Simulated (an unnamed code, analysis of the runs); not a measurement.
# Scatterers in a linear In chain, part 3 of 6

Wanted: T(E), conductance and thermopower of the chain with each of a few defects.

unnamed code; DFT LDA, plane waves, PAW; relaxation of a chain's period (the session's first sound run).

So far, conductance of the lead as this run defines it (G₀): step 3 (the perfect wire) 3.00.

## Step 5: Transmission between the leads, 14 atoms, defect CC set into the chain

This step: DFT LDA, plane waves, PAW; transmission of a junction in a chain (unnamed code).

The cell is now read as a scatterer between two semi-infinite leads, named by two sites one period apart. The scattering states in its self-consistent potential are matched to the leads' states at each energy. One point across is taken, as for a wire in vacuum.

input.yaml reads:

```yaml
crystal:
  lattice:
    - [7.5, 0.0, 0.0]
    - [0.0, 7.5, 0.0]
    - [0.0, 0.0, 34.9724613256]
  atoms:
    - { symbol: In, position: [0.5, 0.5, 0.0] }
    - { symbol: In, position: [0.5, 0.5, 0.076730996] }
    - { symbol: In, position: [0.5, 0.5, 0.153461991] }
    - { symbol: In, position: [0.5, 0.5, 0.230192987] }
    - { symbol: In, position: [0.5, 0.5, 0.310275747] }
    - { symbol: In, position: [0.5, 0.5, 0.3896212657] }
    - { symbol: In, position: [0.5, 0.5, 0.4683385937] }
    - { symbol: In, position: [0.5, 0.5, 0.6211556417] }
    - { symbol: In, position: [0.5, 0.5, 0.695376224] }
    - { symbol: In, position: [0.5, 0.5, 0.769807013] }
    - { symbol: In, position: [0.5, 0.5, 0.846538009] }
    - { symbol: In, position: [0.5, 0.5, 0.923269004] }
    - { symbol: C, position: [0.5, 0.5, 0.5276338219] }
    - { symbol: C, position: [0.5, 0.5, 0.5630145611] }
kpoints:
  mp_grid: { grid: [1, 1, 4] }
scf:
  occupations: { method: fermi_dirac, width: 0.05 }
hamiltonian:
  xc: lda
output:
  transmission:
    e_range: [-2, 2]
    de: 0.035
    kmesh: [1, 1]
    reduced_basis: true
    leads: [[11, 0]]
  dos: { projected: true, e_range: [-4, 3] }
  write_potential: true
  write_density: true
  volumetric_format: npy
  elf: true
```

Launch:

```
dft run input.yaml --threads 4 --pin off --max-ram 8192MiB --backend cpu --events-out ev --progress --plain --runs-dir out
```

Numbers of over 12 decimals in the logs are rounded to 6 here.

Output:

```text
[...]
Crystal: 14 atoms, lattice volume = 1967.201 Å³
Basis set: ecut = 420 eV, 38501 PW (Γ)
Bands: 99, of which v1, the nominal top of the filled ones, is band 82 counted from 1 (81 counted from 0)
Symmetry: 8 space group operations
[...]
k-points: 3 of 4 (time reversal used)
[...]
SCF iter   1: F=—  HF=-65948.973074 eV  |F-HF|=—  |Δ(HF+E_count)|=         —  Δρ=5.21e-3  dr2=1.93e1  ethr=1.77e-3  ⟨swp⟩=6.0  Hψ=1056  notcnv=0
[...]
SCF iter  13: F=-65948.469100 eV  HF=-65948.469100 eV  |F-HF|=1.23e-8  |Δ(HF+E_count)|=   1.80e-8  Δρ=5.39e-7  dr2=1.88e-8  ethr=6.10e-11  ⟨swp⟩=3.0  Hψ=597  notcnv=0
SCF 1 converged in 13 iterations: F = -65948.469100 eV  dr2 = 1.88e-8
[...]
transmission: 44 of 264 steps passed
transmission: 88 of 264 steps passed
[...]
transmission: 264 of 264 steps passed
WARN: The output density's exchange-correlation potential varies sharply where the density is thin. Do not read a vacuum level from v_tot or v_xc, or from such a field of the output density. On a cell that repeats whose density bears no net charge and no dipole along the vacuum's axis use v_es (v_loc + v_h of the components); under efield.dipole_correction with no amplitude use v_es + v_field, which holds any externa [...]
SCF converged after 13 iterations
Free energy (F): -65948.469100 eV
[...]
Internal energy: -65948.286611 eV  (E = F + TS)
E sigma→0 (E₀):  -65948.377855 eV
Entropy (-TS):   -0.182489 eV (-13.035 meV/atom)
Fermi energy:    -1.563994 eV
[...]
--- Band table (eV) ---
  k-point 0: bands = [... 78 lower, -1.8279, -1.7590, -1.7590, -1.4994, -1.4994, -1.4209, -1.4209, -1.2240, ... 13 higher]
  k-point 1: bands = [... 78 lower, -1.8373, -1.7319, -1.7319, -1.5704, -1.5704, -1.3361, -1.3361, -1.3148, ... 13 higher]
  k-point 2: bands = [... 78 lower, -1.8440, -1.6913, -1.6913, -1.6310, -1.6310, -1.4062, -1.2559, -1.2559, ... 13 higher]
--- Transmission ---
  basis      : 497 plane waves across, 44 finite elements along
  points     : 1, standing for a mesh of 1 x 1
[...]
crystal 0  : In1, at the sites [11, 0], period 2.6835 Å, over 18.78 Å; its Hamiltonian steps by up to 37.8 meV: too much for a lead, lay more layers or, if its atoms are ordered, name the step of that order
[...]
filled         : 26.8 meV over the level at which it is neutral
    channels       : 3.000000e0 a spin
[...]
junction   : crystal 0 to crystal 0, 0.64 to 32.93 Å
    transmission   : 1.649362e0 a spin
    error estimate : 3.899952e-4 a spin from the reduction of the transverse basis, at the most 7.229875e-4 at 0.065000 eV
    conductance    : 2.2345e14 S/m² at 300 K (2.2324e14 on every other energy)
    error estimate : 0.1 % from the energy spacing and 0.0 % from band edges of the leads and from resonances (wavevectors taken as independent; lower de), 0.0 % from the reduction of the transverse basis, 4.6 % from the steps of its leads' Hamiltonians or their offsets (lay more layers), 1.5 % from the distance to neutral
    resistance     : 2.0554e-3 Ω µm² beyond half of each lead's own
```

The job ended after 30 s (4 threads of Intel Xeon 6975P-C (Granite Rapids), shared host; peak memory 2.4 GiB).

Numbers from this step:

```
energy at zero smearing                                      : -65948.3779 eV
transmission at the energy nearest the Fermi level, one spin : 1.649
step of the lead's Hamiltonian                               : 37.8 meV
conductance of the junction                                  : 1.622 G₀
```

Table of transmission, one spin by energy, zero at the Fermi level:

| energy (eV) | transmission, one spin |
| --- | --- |
| -2.000 | 0.0880 |
| -1.895 | 0.0824 |
| -1.790 | 0.0744 |
| -1.685 | 0.0636 |
| -1.615 | 0.0547 |
| -1.510 | 0.0375 |
| -1.405 | 0.0131 |
| -1.300 | 0 |
| -1.195 | 0 |
| -1.090 | 0 |
| -0.985 | 0 |
| -0.915 | 0 |
| -0.810 | 0.165 |
| -0.705 | 0.131 |
| -0.600 | 0.111 |
| -0.495 | 0.0986 |
| -0.390 | 0.0894 |
| -0.285 | 0.233 |
| -0.215 | 0.702 |
| -0.110 | 1.42 |
| -0.005 | 1.65 |
| 0.030 | 1.65 |
| 0.100 | 1.58 |
| 0.205 | 1.36 |
| 0.310 | 1.18 |
| 0.415 | 1.10 |
| 0.485 | 1.09 |
| 0.590 | 1.15 |
| 0.695 | 1.24 |
| 0.800 | 1.35 |
| 0.905 | 1.45 |
| 1.010 | 1.52 |
| 1.115 | 1.56 |
| 1.185 | 1.56 |
| 1.220 | 1.56 |
| 1.290 | 1.56 |
| 1.395 | 1.54 |
| 1.500 | 1.51 |
| 1.605 | 1.49 |
| 1.710 | 1.46 |
| 1.815 | 1.45 |
| 1.885 | 1.44 |

Open channels of the lead, one spin against energy, zero at the Fermi level:

| energy (eV) | open channels of the lead, one spin |
| --- | --- |
| -2.000 | 1 |
| -1.895 | 1 |
| -1.790 | 1 |
| -1.685 | 1 |
| -1.615 | 1 |
| -1.510 | 1 |
| -1.405 | 1 |
| -1.300 | 0 |
| -1.195 | 0 |
| -1.090 | 0 |
| -0.985 | 0 |
| -0.915 | 0 |
| -0.810 | 1 |
| -0.705 | 1 |
| -0.600 | 1 |
| -0.495 | 1 |
| -0.390 | 1 |
| -0.285 | 3 |
| -0.215 | 3 |
| -0.110 | 3 |
| -0.005 | 3 |
| 0.100 | 3 |
| 0.205 | 3 |
| 0.310 | 3 |
| 0.415 | 3 |
| 0.485 | 3 |
| 0.590 | 3 |
| 0.695 | 3 |
| 0.800 | 3 |
| 0.905 | 3 |
| 1.010 | 3 |
| 1.115 | 3 |
| 1.185 | 3 |
| 1.290 | 3 |
| 1.395 | 3 |
| 1.500 | 3 |
| 1.605 | 3 |
| 1.710 | 3 |
| 1.815 | 3 |
| 1.885 | 3 |

Projected DOS an atom over height of the atomic layer and energy from the Fermi level. Layers: In In In In In In In C C In In In In In (hydrogen named only where alone); broadened by a Gaussian of 0.15 eV, since few k-points sample the long cell.

Ten even steps from '0' (0.00 states/eV) to '9' (3.88 states/eV), each cell a mean:
```
22223130031313
12213120021212
21213020020212
22132120021131
22332330033243
33444640045334
45555630046544
33322210013333
11111100000111
00000000000000
00000000000000
00000000000000
00000000000000
11001100000001
00000000000000
00000000000000
00000000000000
00000000000000
00000007700000
00000019910000
00000001100000
00000000000000
```
Columns: height of the atomic layer (Å) from 0 to 32.3 (not evenly spaced); rows upwards: energy from the Fermi level (eV) from -3.98 to 1.47.

Valence density in the ca plane at fractional y = 0.500, with atoms of In and C within 0.2 Å of it. It is the smooth field of the valence electrons, not physical close to the nuclei.

Ten steps, logarithmic in the rise over the least value, from '0' (0 e/Å³) to '9' (11 e/Å³), each cell a mean:
```
00000000000000000000000000000000000000000000
00000000000000000000000000000000000000000000
00000000000000000000000000000000000000000000
00000000000000000000000000000000000000000000
00000000000000000000000000000000000000000000
00001000000100000000000000000000000000000100
11122211112221111122211111111111122211112221
12345421124553212345432233333322345422234543
23578742246886323578753455555543588643357874
24799853357997433699964566666654799853369985
23689853247997423589854556665544689753368985
22466532235664322466643344444433466532246653
11233221112332111233321122222211233221123332
00111110011111000111100001111000111111111111
00000000000000000000000000000000000000000000
00000000000000000000000000000000000000000000
00000000000000000000000000000000000000000000
00000000000000000000000000000000000000000000
00000000000000000000000000000000000000000000
00000000000000000000000000000000000000000000
```
Columns run along c (16.0 Å, from fractional 0.27 to 0.73 of the cell), rows up along a (7.5 Å). Atoms in or near the plane, at fractional coordinates: In at (0.31, 0.50), In at (0.39, 0.50), In at (0.47, 0.50), In at (0.62, 0.50), In at (0.70, 0.50), C at (0.53, 0.50), C at (0.56, 0.50).

Electrostatic potential energy in the ca plane at fractional y = 0.500, with atoms of In and C within 0.2 Å of it. With pseudopotentials it is smooth inside the atoms' cores, unlike the true potential.

Ten even steps from '0' (-47 eV) to '9' (3 eV), each cell a mean:
```
99999999999999999999999999999999999999999999
99999999999999999999999999999999999999999999
99999999999999999999999999999999999999999999
99999999999999999999999999999999999999999999
99999999999999999999999999999999999999999999
99999999999999999999999999999999999999999999
99888899998888999888889999999999888899988889
98744578986446898754578988888898644588874457
87300158862002688410148732541377300158731015
86100037840001587200027400000055100047610003
86200047851001587300037500220166200047720003
88521368874224788631268866775788521378852136
99876789987678899876789999999999866789987678
99999999999999999998899999999999988999999999
99999999999999999999999999999999999999999999
99999999999999999999999999999999999999999999
99999999999999999999999999999999999999999999
99999999999999999999999999999999999999999999
99999999999999999999999999999999999999999999
99999999999999999999999999999999999999999999
```
Columns run along c (16.0 Å, from fractional 0.27 to 0.73 of the cell; values clipped at the 3rd and 97th percentile), rows up along a (7.5 Å). Atoms in or near the plane, at fractional coordinates: In at (0.31, 0.50), In at (0.39, 0.50), In at (0.47, 0.50), In at (0.62, 0.50), In at (0.70, 0.50), C at (0.53, 0.50), C at (0.56, 0.50).

ELF in the ca plane at fractional y = 0.500, with atoms of In and C within 0.2 Å of it. It is the smooth field of the valence electrons, not physical close to the nuclei.

Values, 11 rows by 16 columns, each cell a mean:
```
0.01 0.01 0.01 0.01 0.01 0.01 0.01 0.01 0.00 0.00 0.00 0.00 0.01 0.01 0.01 0.02
0.09 0.17 0.09 0.14 0.16 0.08 0.16 0.08 0.01 0.02 0.02 0.03 0.14 0.16 0.15 0.20
0.26 0.38 0.25 0.34 0.35 0.22 0.37 0.20 0.11 0.17 0.15 0.12 0.30 0.37 0.32 0.39
0.36 0.34 0.33 0.39 0.32 0.36 0.38 0.25 0.41 0.53 0.52 0.29 0.29 0.45 0.32 0.36
0.33 0.18 0.30 0.31 0.19 0.35 0.26 0.19 0.65 0.71 0.68 0.41 0.17 0.37 0.22 0.22
0.31 0.03 0.26 0.25 0.04 0.33 0.17 0.09 0.64 0.54 0.46 0.40 0.03 0.32 0.13 0.12
0.35 0.25 0.32 0.34 0.25 0.36 0.31 0.23 0.61 0.72 0.71 0.39 0.24 0.40 0.26 0.27
0.35 0.37 0.33 0.40 0.35 0.33 0.40 0.24 0.30 0.42 0.40 0.24 0.30 0.45 0.34 0.39
0.21 0.33 0.20 0.29 0.31 0.18 0.32 0.17 0.06 0.10 0.09 0.08 0.27 0.31 0.28 0.35
0.06 0.11 0.06 0.09 0.10 0.05 0.10 0.05 0.01 0.01 0.01 0.02 0.09 0.10 0.09 0.13
0.00 0.00 0.00 0.00 0.00 0.00 0.00 0.00 0.00 0.00 0.00 0.00 0.00 0.00 0.00 0.00
```
Columns run along c (16.0 Å, from fractional 0.27 to 0.73 of the cell), rows up along a (7.5 Å). Atoms in or near the plane, at fractional coordinates: In at (0.31, 0.50), In at (0.39, 0.50), In at (0.47, 0.50), In at (0.62, 0.50), In at (0.70, 0.50), C at (0.53, 0.50), C at (0.56, 0.50).

By hand: the program gives 2.2345 × 10^14 S/m² over the cell's cross-section of 56.25 Å² = 5.625 × 10^-19 m², so one cell conducts 1.257 × 10^-4 S. Divided by G0 = 2e²/h = 7.748 × 10^-5 S this is 1.62 G0, a resistance of 7.96 kΩ.

The conductance is 1.62 G₀, with 3 channels a spin open in the lead. The lead's Hamiltonian steps by 37.8 meV, which the program calls too much for a lead.

## Step 6: Landauer integrals, 14 atoms

This step: Landauer integrals over the computed T(E), interpolated linearly between its energies (analysis of the runs above).

Conductance and thermopower are moments of T(E) over the thermal window; sliding the window along E stands for a gate that leaves T(E) rigid.

Numbers from this step:

```yaml
conductance_at_300_k_interpolated_from_t_e: 1.619 G₀
thermopower_at_300_k: -2.671 μV/K
lorenz_number_over_l0: 0.9409
```

T(E) held rigid; rough near sharp steps of T(E). Conductance at 300 K against shift of the leads' level:

| shift of the leads' level (eV) | conductance at 300 K (G₀) |
| --- | --- |
| -1.65 | 0.0589 |
| -1.55 | 0.0440 |
| -1.45 | 0.0240 |
| -0.95 | 0.00618 |
| -0.85 | 0.105 |
| -0.75 | 0.142 |
| -0.65 | 0.121 |
| -0.55 | 0.105 |
| -0.45 | 0.0954 |
| -0.35 | 0.121 |
| -0.25 | 0.485 |
| -0.15 | 1.16 |
| -0.05 | 1.56 |
| 0.05 | 1.61 |
| 0.15 | 1.47 |
| 0.25 | 1.28 |
| 0.35 | 1.15 |
| 0.45 | 1.10 |
| 0.55 | 1.13 |
| 0.65 | 1.20 |
| 0.75 | 1.30 |
| 0.85 | 1.40 |
| 0.95 | 1.48 |
| 1.05 | 1.53 |
| 1.15 | 1.56 |
| 1.25 | 1.56 |
| 1.35 | 1.55 |
| 1.45 | 1.53 |
| 1.55 | 1.5 |
| 1.65 | 1.48 |

T(E) held rigid; rough near sharp steps of T(E). The thermopower at 300 K by shift of the leads' level:

| shift of the leads' level (eV) | thermopower at 300 K (μV/K) |
| --- | --- |
| -1.65 | 16.1 |
| -1.55 | 28.6 |
| -1.45 | 67.8 |
| -0.95 | -362 |
| -0.85 | -83.5 |
| -0.75 | 7.36 |
| -0.65 | 11.3 |
| -0.55 | 8.74 |
| -0.45 | 1.74 |
| -0.35 | -81.0 |
| -0.25 | -88.8 |
| -0.15 | -37.0 |
| -0.05 | -9.97 |
| 0.05 | 2.68 |
| 0.15 | 9.22 |
| 0.25 | 9.73 |
| 0.35 | 5.73 |
| 0.45 | 0.595 |
| 0.55 | -3.39 |
| 0.65 | -5.47 |
| 0.75 | -5.76 |
| 0.85 | -4.84 |
| 0.95 | -3.37 |
| 1.05 | -1.87 |
| 1.15 | -0.615 |
| 1.25 | 0.302 |
| 1.35 | 0.884 |
| 1.45 | 1.17 |
| 1.55 | 1.21 |
| 1.65 | 1.06 |

The two levels move by half the bias each and T(E) is held rigid. Table of current from the zero-bias T(E) by bias:

| bias (V) | current from the zero-bias T(E) (μA) |
| --- | --- |
| 0.000 | 0 |
| 0.100 | 12.5 |
| 0.200 | 24.4 |
| 0.300 | 35.3 |
| 0.400 | 44.6 |
| 0.500 | 52.3 |
| 0.600 | 58.5 |
| 0.700 | 63.7 |
| 0.800 | 68.4 |
| 0.900 | 73.1 |
| 1.000 | 77.7 |
| 1.100 | 82.5 |
| 1.200 | 87.3 |
| 1.300 | 92.3 |
| 1.400 | 97.5 |
| 1.500 | 103 |
| 1.600 | 109 |
| 1.700 | 115 |
| 1.800 | 120 |
| 1.900 | 126 |
| 2.000 | 132 |

By hand, Mott's formula: S = −(π²k²T/3e) d ln T/dE, and π²k²T/3e = 7.33 μV/K × eV at 300 K. The computed T is 1.54 at -0.075 eV and 1.63 at +0.065 eV, so d ln T/dE ≈ 0.383 per eV and S ≈ -2.81 μV/K, against -2.67 from the integrals.

The thermopower is -2.67 μV/K. The Lorenz ratio is 0.94, where the Wiedemann-Franz law gives 1. Moving the level by up to 0.1 eV either way gives -21 to 6.7 μV/K.

[end of part 3 of 6]

[Logs are printed without paths, hosts, clocks, repeated set-up lines and the standing remarks that a program may print on its own settings, such as how far it seeks lower states.]

[Hosts, paths, dates, database ids (printed as entryN), source tags and the programs' standing remarks are cut or masked in the printed files.]
